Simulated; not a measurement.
Computed results, one entry a study.

**The stack of 2H-WS2 under Sc2NF2 MXene, upper layer turned by 180° between two gates**

The cell holds 8 atoms: 2 S, 1 W, 2 F, 2 Sc and 1 N. Cell: a = 3.167 Å, b = 3.167 Å, c = 51.625 Å, α = 90.0°, β = 90.0°, γ = 120.0°. Regions: layer 1: 2H-WS2, 3 atoms (2 S and 1 W); layer 2: Sc2NF2 MXene, 5 atoms (2 F, 2 Sc and 1 N). Vacuum lies along c.

| Property | Result |
| --- | --- |
| method | plane-wave DFT, PBE-D3(BJ), built-in PAW (and 1 further level or step) |
| program | unnamed code |
| settings of one run | cutoff 420 eV, 54×54×1 k-mesh, Fermi-Dirac occupations, smearing width 0.02585 eV, 2 layers, stack of 2H-WS2 under Sc2NF2 MXene, upper layer turned by 180°, gates two, alike, added electrons 0, PAW set soft 2, distance from the layer to a gate 4.5 Å |
| cost | 10 runs, 49 min in all on 4 threads of Arm Neoverse V1, shared host (the runs of this entry) |
| notes | The program’s warnings: xc potential rough in thin density. The first relaxation ran with spin and lost its moment, and the later runs have none; other magnetic states were not tried. Spin-orbit coupling is left out, which matters for the bands of elements this heavy. The MXene’s terminations sit over the metal atoms of its far layer; the site over carbon or nitrogen, which some compounds prefer, was not run. |
| gap with uncharged gates | none |
| gate voltage at 6×10¹³ holes per cm² | -2.63 V |
| gate voltage at 6×10¹³ electrons per cm² | +2.22 V |
| total capacitance near 4×10¹³ holes per cm² | 3.63 µF/cm² |

Putting 6×10¹³ holes per cm² on the layer takes -2.63 V on the gates; how far the Fermi level moves against the bands is taken for single layers without spin and with an even electron count alone. Plates 4.5 Å apart on both sides would give 3.94 µF/cm² in vacuum; the computed total runs from 3.6 to 4.38 µF/cm². A value over that of the plates means that the screening charge has its centre outside the outer atoms; a low density of states works the other way.

[Hosts, paths, dates, database ids (printed as entryN), source tags and the programs' standing remarks are cut or masked in the printed files.]

[Maps of the electrostatic potential energy from the program leave out the sawtooth potential of an applied field or a dipole correction, so their vacuum need not be flat; planar profiles and work functions include it.]
